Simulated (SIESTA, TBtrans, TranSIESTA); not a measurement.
# Transport through Rh(111) with the stacking steps -, first of a series, part 3 of 4

How does the conductance change along a series of junctions, the first being Rh(111) with the stacking steps -? The current runs along the third cell vector; the first and last atoms are layers of the leads.

SIESTA 5.4.2, TranSIESTA 5.4.2 and TBtrans 5.4.2; PBE, numerical atomic orbitals (DZP), PseudoDojo norm-conserving files converted to PSML; Green functions with half-infinite leads (the session's first sound run).

So far, transmission at the Fermi level: step 4 (T(E) at 0 V, 14 atoms, case reversed stacking steps 1) 1.50; step 6 (16 atoms, case reversed stacking steps 2) 1.55; step 8 (15 atoms, case reversed stacking steps 3) 1.44.

## Step 9: The junction at zero bias, 17 atoms, case reversed stacking steps 4

This step: PBE, numerical atomic orbitals (DZP), PseudoDojo norm-conserving files converted to PSML; open system by non-equilibrium Green functions (TranSIESTA 5.4.2).

System of this step: Rh(111) with the stacking steps - - - -. The cell holds 17 atoms: 17 Rh. Cell: a = 2.708 Å, b = 2.708 Å, c = 37.591 Å, α = 90.0°, β = 90.0°, γ = 60.0°. Regions: left electrode layer, 3 atoms (3 Rh); scattering region, 11 atoms (11 Rh); right electrode layer, 3 atoms (3 Rh). The structure's axis is c.

Changed here: reversed stacking steps 4.

Input file DEV.fdf:

```
SystemLabel DEV
NumberOfAtoms 17
NumberOfSpecies 1
%block ChemicalSpeciesLabel
  1 45 Rh
%endblock ChemicalSpeciesLabel
LatticeConstant 1.0 Ang
%block LatticeVectors
  2.708219 0.000000 0.000000
  1.354109 2.345386 0.000000
  0.000000 0.000000 37.591276
%endblock LatticeVectors
AtomicCoordinatesFormat Ang
%block AtomicCoordinatesAndAtomicSpecies
  0.000000 0.000000 1.105626 1
  1.354109 0.781795 3.316877 1
  2.708219 1.563591 5.528129 1
  0.000000 0.000000 7.739380 1
  1.354109 0.781795 9.950632 1
  2.708219 1.563591 12.161883 1
  1.354109 0.781795 14.373135 1
  0.000000 0.000000 16.584386 1
  2.708219 1.563591 18.795638 1
  1.354109 0.781795 21.006890 1
  2.708219 1.563591 23.218141 1
  0.000000 0.000000 25.429393 1
  1.354109 0.781795 27.640644 1
  2.708219 1.563591 29.851896 1
  0.000000 0.000000 32.063147 1
  1.354109 0.781795 34.274399 1
  2.708219 1.563591 36.485650 1
%endblock AtomicCoordinatesAndAtomicSpecies
XC.Functional GGA
XC.Authors PBE
PAO.BasisSize DZP
PAO.EnergyShift 0.01 Ry
PAO.SplitNorm 0.15
Mesh.Cutoff 300 Ry
ElectronicTemperature 300 K
Spin non-polarized
MaxSCFIterations 200
SCF.MustConverge true
SCF.DM.Tolerance 0.002
SCF.H.Tolerance 0.03 eV
TS.SCF.DM.Tolerance 0.0001
TS.SCF.H.Tolerance 2.205e-04 Ry
SCF.Mixer.Method Pulay
SCF.Mixer.Weight 0.05
SCF.Mixer.History 10
WriteMullikenPop 1
%block kgrid.MonkhorstPack
  10 0 0 0.0
  0 10 0 0.0
  0 0 2 0.0
%endblock kgrid.MonkhorstPack
%block TS.Elecs
  Left
  Right
%endblock TS.Elecs
%block TS.Elec.Left
  HS ELEC.TSHS
  DM-init bulk
  chemical-potential Left
  semi-inf-direction -A3
  electrode-position 1
  bulk true
  Eta 0.0001 eV
  Out-of-core true
  tbt.Out-of-core false
%endblock TS.Elec.Left
%block TS.Elec.Right
  HS ELEC.TSHS
  DM-init bulk
  chemical-potential Right
  semi-inf-direction +A3
  electrode-position end -1
  bulk true
  Eta 0.0001 eV
  Out-of-core true
  tbt.Out-of-core false
%endblock TS.Elec.Right
%block TS.ChemPots
  Left
  Right
%endblock TS.ChemPots
%block TS.ChemPot.Left
  mu V/2
  contour.eq
    begin
      C-Left
      T-Left
    end
%endblock TS.ChemPot.Left
%block TS.Contour.C-Left
  part circle
  from -100.0 eV + V/2 to -10 kT + V/2
  points 40
  method g-legendre
%endblock TS.Contour.C-Left
%block TS.Contour.T-Left
  part tail
  from prev to inf
  points 10
  method g-fermi
%endblock TS.Contour.T-Left
%block TS.ChemPot.Right
  mu -V/2
  contour.eq
    begin
      C-Right
      T-Right
    end
%endblock TS.ChemPot.Right
%block TS.Contour.C-Right
  part circle
  from -100.0 eV - V/2 to -10 kT - V/2
  points 40
  method g-legendre
%endblock TS.Contour.C-Right
%block TS.Contour.T-Right
  part tail
  from prev to inf
  points 10
  method g-fermi
%endblock TS.Contour.T-Right
TS.Elecs.Neglect.Principal true
TS.Contours.Eq.Pole 2.5 eV
%block TS.Contours.nEq
  neq
%endblock TS.Contours.nEq
%block TS.Contour.nEq.neq
  part line
  from -|V|/2 - 5 kT to |V|/2 + 5 kT
  delta 0.02 eV
  method mid-rule
%endblock TS.Contour.nEq.neq
Diag.ParallelOverK true
SaveElectrostaticPotential true
DM.UseSaveDM true
SolutionMethod transiesta
TS.Voltage 0 eV
TS.SCF.dQ.Converge false
TS.Contours.nEq.Eta 0.005 eV
```

Command:

```
> OMP_NUM_THREADS=1 mpirun -n 4 siesta DEV.fdf > s3.scf0.out
```

Log:

```text
[...]
initatomlists: Number of atoms, orbitals, and projectors:     17   323   306
siesta: k-grid: Number of k-points = 116
ts: Voltage                                         =    0.0000 Volts
Attempting to read DM, EDM from TSDE file... Failed...
Attempting to read DM from file... Failed...
InitMesh: MESH = 30 x 30 x 400 = 360000
[...]
iscf     Eharris(eV)        E_KS(eV)     FreeEng(eV)     dDmax    Ef(eV) dHmax(eV)
[...]
ts-scf:   15   -61713.081301   -61713.079192   -61713.079192  0.000358 -4.411258  0.005127
[...]
ts-scf:   17   -61713.057070   -61713.064274   -61713.064274  0.000129 -4.411258  0.002572
ts-q:   186.493    50.493     0.508    50.493     0.506  0.424E-04
ts-scf:   18   -61713.063937   -61713.064108   -61713.064108  0.000011 -4.411258  0.002013
[...]
SCF Convergence by DM+H criterion
max |DM_out - DM_in|         :     0.0000105887
max |H_out - H_in|      (eV) :     0.0020125596
     Q(TS) - Q(dev)          :     0.0000423962
SCF cycle converged after 18 iterations
Total charge                  [Q]  :    289.00004
Excess charge                [dQ]  :  4.23962E-05
siesta:         Total =  -54241.221726
siesta:         Fermi =      -4.411258
Job completed
```

Run time: 5.6 min. Hardware: 4 MPI ranks of Intel Xeon Platinum 8375C at 2.90GHz (Ice Lake), shared host; peak memory 1.1 GiB.

The open region is not held to a fixed charge; it ends 4.2e-5 electron over neutrality, which is small.

## Step 10: Transmission at zero bias, 17 atoms, case reversed stacking steps 4

This step: PBE, numerical atomic orbitals (DZP), PseudoDojo norm-conserving files converted to PSML; open system by non-equilibrium Green functions (TBtrans 5.4.2).

Input file TBT.fdf:

```
TS.Voltage 0 eV
%block TBT.k
  18 0 0 0.0
  0 18 0 0.0
  0 0 1 0.0
%endblock TBT.k
%block TBT.Contour.line
  from -1.02 eV to 1.02 eV
  delta 0.04 eV
  method mid-rule
%endblock TBT.Contour.line
TBT.T.Bulk true
TBT.DOS.Gf true
TBT.T.Eig 0
TBT.Elecs.Eta 0.0001 eV
%include DEV.fdf
```

Command:

```
> OMP_NUM_THREADS=1 mpirun -n 4 tbtrans TBT.fdf > s3.tbt0.out
```

Log:

```text
[set-up: chosen lines alone; mixer, timer, moment and ruler lines and repeats of a warning are left out throughout]
                           *  WELCOME TO TBtrans  *
reinit: Reading from file TBT.fdf
reinit: System Label: DEV
tbt: Number of transport k-points = 164
tbt: Electronic temperature (reference)             =  300.0000 K
tbt: No applied bias
tbt:           >> Electrodes <<
tbt: >> Left
tbt:   Chemical shift                               =    0.000000 eV
tbt:   Electronic temperature                       =  300.000000 K
[...]
tbt:   Electronic temperature                       =  300.000000 K
tbt:   Electrode self-energy imaginary Eta          =  0.1000E-03 eV
ts:              >> TBtrans contour <<
 Left principal cell is perfect!
 Right principal cell is perfect!
Region (11): [A]-device
  [ 4 -- 14 ]
  [ 1 -- 3 ]
  [ 4 -- 6 ]
  [ 15 -- 17 ]
  [ 12 -- 14 ]
Region (5): [TRI] device region
tbt: [memory] sum of electrode and sparse: 6.530 MB
tbt: Estimated file size of DEV.TBT.nc: 10.411 MB
[...]
Currents (ensure entire Fermi function window):
Left -> Right, V [V] / I [A]:  0.00000     V /  0.00000     A
Left -> Right, V [V] / P [W]:  0.00000     V /  0.00000     W
```

Elapsed: 69 s, on 4 MPI ranks; peak memory 0.21 GiB.

One spin. Table of transmission by energy, zero at the Fermi level:

| energy (eV) | transmission |
| --- | --- |
| -1.000 | 1.22 |
| -0.920 | 1.33 |
| -0.800 | 1.18 |
| -0.720 | 1.18 |
| -0.600 | 1.23 |
| -0.520 | 1.29 |
| -0.440 | 1.42 |
| -0.320 | 1.48 |
| -0.240 | 1.44 |
| -0.160 | 1.39 |
| -0.040 | 1.45 |
| 0.000 | 1.48 |
| 0.040 | 1.54 |
| 0.160 | 1.67 |
| 0.200 | 1.68 |
| 0.240 | 1.54 |
| 0.320 | 1.42 |
| 0.440 | 1.20 |
| 0.520 | 0.966 |
| 0.600 | 0.782 |
| 0.720 | 0.553 |
| 0.800 | 0.484 |
| 0.920 | 0.445 |
| 1.000 | 0.508 |

The conductance is 1.50 G0, within 0.5 % of that of the case reversed stacking steps 1. By hand: Mott's formula S = −(π²k²T/3e) d ln T/dE has the factor 7.33 µV/K × eV at 300 K; T(−0.05 eV) = 1.452 and T(+0.05 eV) = 1.570 give a slope of 0.785 per eV and S ≈ -5.75 µV/K, against -5.54 from the full integral. Per area that is a resistance of 5.5e-4 Ω µm², or 0.0961 fΩ m² once the contact resistance of the lead's 1.822 channels (thermal mean) is taken off.

## Step 11: The junction at zero bias, 19 atoms, case reversed stacking steps 5

This step: PBE, numerical atomic orbitals (DZP), PseudoDojo norm-conserving files converted to PSML; open system by non-equilibrium Green functions (TranSIESTA 5.4.2).

System of this step: Rh(111) with the stacking steps - - - - -. The cell holds 19 atoms: 19 Rh. Cell: a = 2.708 Å, b = 2.708 Å, c = 42.014 Å, α = 90.0°, β = 90.0°, γ = 60.0°. Regions: left electrode layer, 3 atoms (3 Rh); scattering region, 13 atoms (13 Rh); right electrode layer, 3 atoms (3 Rh). The structure's axis is c.

Changed here: reversed stacking steps 5.

DEV.fdf: that of step 9 with these lines changed.

```diff
@@ -1,3 +1,3 @@
 SystemLabel DEV
-NumberOfAtoms 17
+NumberOfAtoms 19
 NumberOfSpecies 1
@@ -10,3 +10,3 @@
   1.354109 2.345386 0.000000
-  0.000000 0.000000 37.591276
+  0.000000 0.000000 42.013779
 %endblock LatticeVectors
@@ -24,9 +24,11 @@
   1.354109 0.781795 21.006890 1
-  2.708219 1.563591 23.218141 1
-  0.000000 0.000000 25.429393 1
-  1.354109 0.781795 27.640644 1
-  2.708219 1.563591 29.851896 1
-  0.000000 0.000000 32.063147 1
-  1.354109 0.781795 34.274399 1
-  2.708219 1.563591 36.485650 1
+  0.000000 0.000000 23.218141 1
+  1.354109 0.781795 25.429393 1
+  2.708219 1.563591 27.640644 1
+  0.000000 0.000000 29.851896 1
+  1.354109 0.781795 32.063147 1
+  2.708219 1.563591 34.274399 1
+  0.000000 0.000000 36.485650 1
+  1.354109 0.781795 38.696902 1
+  2.708219 1.563591 40.908153 1
 %endblock AtomicCoordinatesAndAtomicSpecies
```

Command:

```
> OMP_NUM_THREADS=1 mpirun -n 4 siesta DEV.fdf > s4.scf0.out
```

Log:

```text
[...]
initatomlists: Number of atoms, orbitals, and projectors:     19   361   342
siesta: k-grid: Number of k-points = 116
ts: Voltage                                         =    0.0000 Volts
Attempting to read DM, EDM from TSDE file... Failed...
Attempting to read DM from file... Failed...
InitMesh: MESH = 30 x 30 x 450 = 405000
[...]
iscf     Eharris(eV)        E_KS(eV)     FreeEng(eV)     dDmax    Ef(eV) dHmax(eV)
[...]
ts-scf:   33   -68094.371630   -68094.372302   -68094.372302  0.000161 -4.410252  0.007475
[...]
ts-scf:   35   -68094.367903   -68094.372388   -68094.372388  0.000610 -4.410252  0.003699
ts-q:   220.492    50.493     0.508    50.493     0.507  0.140E-03
ts-scf:   36   -68094.378137   -68094.375241   -68094.375241  0.000083 -4.410252  0.002025
[...]
SCF Convergence by DM+H criterion
max |DM_out - DM_in|         :     0.0000834726
max |H_out - H_in|      (eV) :     0.0020246377
     Q(TS) - Q(dev)          :     0.0001399605
SCF cycle converged after 36 iterations
Total charge                  [Q]  :    323.00014
Excess charge                [dQ]  :  1.39961E-04
siesta:         Total =  -60622.532860
siesta:         Fermi =      -4.410252
Job completed
```

Run time: 9.5 min. Hardware: 4 MPI ranks; peak memory 1.1 GiB.

The open region is not held to a fixed charge; it ends 1.4e-4 electron over neutrality, which is small.

## Step 12: Transmission at zero bias, 19 atoms, case reversed stacking steps 5

This step: PBE, numerical atomic orbitals (DZP), PseudoDojo norm-conserving files converted to PSML; open system by non-equilibrium Green functions (TBtrans 5.4.2).

TBT.fdf is that of step 10.

Command:

```
> OMP_NUM_THREADS=1 mpirun -n 4 tbtrans TBT.fdf > s4.tbt0.out
```

Log:

```text
[set-up: chosen lines alone; mixer, timer, moment and ruler lines and repeats of a warning are left out throughout]
                           *  WELCOME TO TBtrans  *
reinit: Reading from file TBT.fdf
reinit: System Label: DEV
tbt: Number of transport k-points = 164
tbt: Electronic temperature (reference)             =  300.0000 K
tbt: No applied bias
tbt:           >> Electrodes <<
tbt: >> Left
tbt:   Chemical shift                               =    0.000000 eV
tbt:   Electronic temperature                       =  300.000000 K
[...]
tbt:   Electronic temperature                       =  300.000000 K
tbt:   Electrode self-energy imaginary Eta          =  0.1000E-03 eV
ts:              >> TBtrans contour <<
 Left principal cell is perfect!
 Right principal cell is perfect!
Region (13): [A]-device
  [ 4 -- 16 ]
  [ 1 -- 3 ]
  [ 4 -- 6 ]
  [ 17 -- 19 ]
  [ 14 -- 16 ]
Region (5): [TRI] device region
tbt: [memory] sum of electrode and sparse: 7.161 MB
tbt: Estimated file size of DEV.TBT.nc: 11.624 MB
[...]
Currents (ensure entire Fermi function window):
Left -> Right, V [V] / I [A]:  0.00000     V /  0.00000     A
Left -> Right, V [V] / P [W]:  0.00000     V /  0.00000     W
```

Elapsed: 80 s, on 4 MPI ranks; peak memory 0.21 GiB.

One spin. Table of transmission by energy, zero at the Fermi level:

| energy (eV) | transmission |
| --- | --- |
| -1.000 | 1.16 |
| -0.960 | 1.19 |
| -0.880 | 1.23 |
| -0.840 | 1.24 |
| -0.800 | 1.23 |
| -0.720 | 1.22 |
| -0.680 | 1.24 |
| -0.640 | 1.26 |
| -0.560 | 1.34 |
| -0.520 | 1.35 |
| -0.440 | 1.35 |
| -0.400 | 1.34 |
| -0.360 | 1.35 |
| -0.280 | 1.36 |
| -0.240 | 1.37 |
| -0.200 | 1.39 |
| -0.120 | 1.41 |
| -0.080 | 1.46 |
| -0.040 | 1.44 |
| 0.000 | 1.45 |
| 0.040 | 1.55 |
| 0.080 | 1.61 |
| 0.120 | 1.66 |
| 0.200 | 1.66 |
| 0.240 | 1.52 |
| 0.280 | 1.53 |
| 0.360 | 1.35 |
| 0.400 | 1.29 |
| 0.440 | 1.20 |
| 0.520 | 1.04 |
| 0.560 | 0.880 |
| 0.640 | 0.643 |
| 0.680 | 0.602 |
| 0.720 | 0.525 |
| 0.800 | 0.471 |
| 0.840 | 0.445 |
| 0.880 | 0.455 |
| 0.960 | 0.491 |
| 1.000 | 0.505 |

The conductance is 1.49 G0, 1.1 % under that of the case reversed stacking steps 1. Per area that is a resistance of 5.5e-4 Ω µm², or 0.101 fΩ m² once the contact resistance of the lead's 1.822 channels (thermal mean) is taken off.

## Step 13: Self-consistent junction, 0 V, 20 atoms, case reversed stacking steps 7

This step: PBE, numerical atomic orbitals (DZP), PseudoDojo norm-conserving files converted to PSML; open system by non-equilibrium Green functions (TranSIESTA 5.4.2).

System of this step: Rh(111) with the stacking steps - - - - - - -. The cell holds 20 atoms: 20 Rh. Cell: a = 2.708 Å, b = 2.708 Å, c = 44.225 Å, α = 90.0°, β = 90.0°, γ = 60.0°. Regions: left electrode layer, 3 atoms (3 Rh); scattering region, 14 atoms (14 Rh); right electrode layer, 3 atoms (3 Rh). The structure's axis is c.

Changed here: reversed stacking steps 7.

DEV.fdf: that of step 11 with these lines changed.

```diff
@@ -1,3 +1,3 @@
 SystemLabel DEV
-NumberOfAtoms 19
+NumberOfAtoms 20
 NumberOfSpecies 1
@@ -10,3 +10,3 @@
   1.354109 2.345386 0.000000
-  0.000000 0.000000 42.013779
+  0.000000 0.000000 44.225031
 %endblock LatticeVectors
@@ -25,10 +25,11 @@
   0.000000 0.000000 23.218141 1
-  1.354109 0.781795 25.429393 1
-  2.708219 1.563591 27.640644 1
-  0.000000 0.000000 29.851896 1
-  1.354109 0.781795 32.063147 1
-  2.708219 1.563591 34.274399 1
-  0.000000 0.000000 36.485650 1
-  1.354109 0.781795 38.696902 1
-  2.708219 1.563591 40.908153 1
+  2.708219 1.563591 25.429393 1
+  1.354109 0.781795 27.640644 1
+  2.708219 1.563591 29.851896 1
+  0.000000 0.000000 32.063147 1
+  1.354109 0.781795 34.274399 1
+  2.708219 1.563591 36.485650 1
+  0.000000 0.000000 38.696902 1
+  1.354109 0.781795 40.908153 1
+  2.708219 1.563591 43.119405 1
 %endblock AtomicCoordinatesAndAtomicSpecies
```

Command:

```
> OMP_NUM_THREADS=1 mpirun -n 4 siesta DEV.fdf > s5.scf0.out
```

Log:

```text
[...]
initatomlists: Number of atoms, orbitals, and projectors:     20   380   360
siesta: k-grid: Number of k-points = 116
ts: Voltage                                         =    0.0000 Volts
Attempting to read DM, EDM from TSDE file... Failed...
Attempting to read DM from file... Failed...
InitMesh: MESH = 30 x 30 x 480 = 432000
[...]
iscf     Eharris(eV)        E_KS(eV)     FreeEng(eV)     dDmax    Ef(eV) dHmax(eV)
[...]
ts-scf:   42   -71285.049318   -71285.046718   -71285.046718  0.000139 -4.407516  0.001407
[...]
ts-scf:   44   -71285.055799   -71285.051504   -71285.051504  0.000103 -4.407516  0.001487
ts-q:   237.492    50.493     0.508    50.493     0.507  0.551E-03
ts-scf:   45   -71285.053119   -71285.052286   -71285.052286  0.000069 -4.407516  0.002697
[...]
SCF Convergence by DM+H criterion
max |DM_out - DM_in|         :     0.0000687262
max |H_out - H_in|      (eV) :     0.0026965974
     Q(TS) - Q(dev)          :     0.0005508919
SCF cycle converged after 45 iterations
Total charge                  [Q]  :    340.00055
Excess charge                [dQ]  :  5.50892E-04
siesta:         Total =  -63813.209905
siesta:         Fermi =      -4.407516
Job completed
```

The job ended after 11 min (4 MPI ranks; peak memory 1.1 GiB).

The open region is not held to a fixed charge; it ends 5.5e-4 electron over neutrality, which is small.

## Step 14: Transmission at zero bias, 20 atoms, case reversed stacking steps 7

This step: PBE, numerical atomic orbitals (DZP), PseudoDojo norm-conserving files converted to PSML; open system by non-equilibrium Green functions (TBtrans 5.4.2).

TBT.fdf is that of step 12.

Command:

```
> OMP_NUM_THREADS=1 mpirun -n 4 tbtrans TBT.fdf > s5.tbt0.out
```

Log:

```text
[set-up: chosen lines alone; mixer, timer, moment and ruler lines and repeats of a warning are left out throughout]
                           *  WELCOME TO TBtrans  *
reinit: Reading from file TBT.fdf
reinit: System Label: DEV
tbt: Number of transport k-points = 164
tbt: Electronic temperature (reference)             =  300.0000 K
tbt: No applied bias
tbt:           >> Electrodes <<
tbt: >> Left
tbt:   Chemical shift                               =    0.000000 eV
tbt:   Electronic temperature                       =  300.000000 K
[...]
tbt:   Electronic temperature                       =  300.000000 K
tbt:   Electrode self-energy imaginary Eta          =  0.1000E-03 eV
ts:              >> TBtrans contour <<
 Left principal cell is perfect!
 Right principal cell is perfect!
Region (14): [A]-device
  [ 4 -- 17 ]
  [ 1 -- 3 ]
  [ 4 -- 6 ]
  [ 18 -- 20 ]
  [ 15 -- 17 ]
Region (6): [TRI] device region
tbt: [memory] sum of electrode and sparse: 7.477 MB
tbt: Estimated file size of DEV.TBT.nc: 12.230 MB
[...]
Currents (ensure entire Fermi function window):
Left -> Right, V [V] / I [A]:  0.00000     V /  0.00000     A
Left -> Right, V [V] / P [W]:  0.00000     V /  0.00000     W
```

It took 74 s on 4 MPI ranks; peak memory 0.26 GiB.

One spin. Table of transmission by energy, zero at the Fermi level:

| energy (eV) | transmission |
| --- | --- |
| -1.000 | 1.14 |
| -0.960 | 1.21 |
| -0.880 | 1.21 |
| -0.840 | 1.20 |
| -0.800 | 1.15 |
| -0.720 | 1.16 |
| -0.680 | 1.19 |
| -0.640 | 1.26 |
| -0.560 | 1.25 |
| -0.520 | 1.30 |
| -0.440 | 1.38 |
| -0.400 | 1.41 |
| -0.360 | 1.36 |
| -0.280 | 1.35 |
| -0.240 | 1.35 |
| -0.200 | 1.38 |
| -0.120 | 1.38 |
| -0.080 | 1.41 |
| -0.040 | 1.40 |
| 0.000 | 1.47 |
| 0.040 | 1.47 |
| 0.080 | 1.55 |
| 0.120 | 1.58 |
| 0.200 | 1.62 |
| 0.240 | 1.53 |
| 0.280 | 1.57 |
| 0.360 | 1.34 |
| 0.400 | 1.23 |
| 0.440 | 1.13 |
| 0.520 | 0.999 |
| 0.560 | 0.890 |
| 0.640 | 0.608 |
| 0.680 | 0.607 |
| 0.720 | 0.540 |
| 0.800 | 0.462 |
| 0.840 | 0.459 |
| 0.880 | 0.459 |
| 0.960 | 0.486 |
| 1.000 | 0.534 |

The conductance is 1.45 G0, 3.3 % under that of the case reversed stacking steps 1. Per area that is a resistance of 5.6e-4 Ω µm², or 0.114 fΩ m² once the contact resistance of the lead's 1.822 channels (thermal mean) is taken off.

(Part 3 of 4 ends here.)

[Logs are printed without paths, hosts, clocks, repeated set-up lines and the standing remarks that a program may print on its own settings, such as how far it seeks lower states.]

[Hosts, paths, dates, database ids (printed as entryN), source tags and the programs' standing remarks are cut or masked in the printed files.]

[The hand estimate by Mott's formula is printed only where it lies within 25 % of the full integral.]
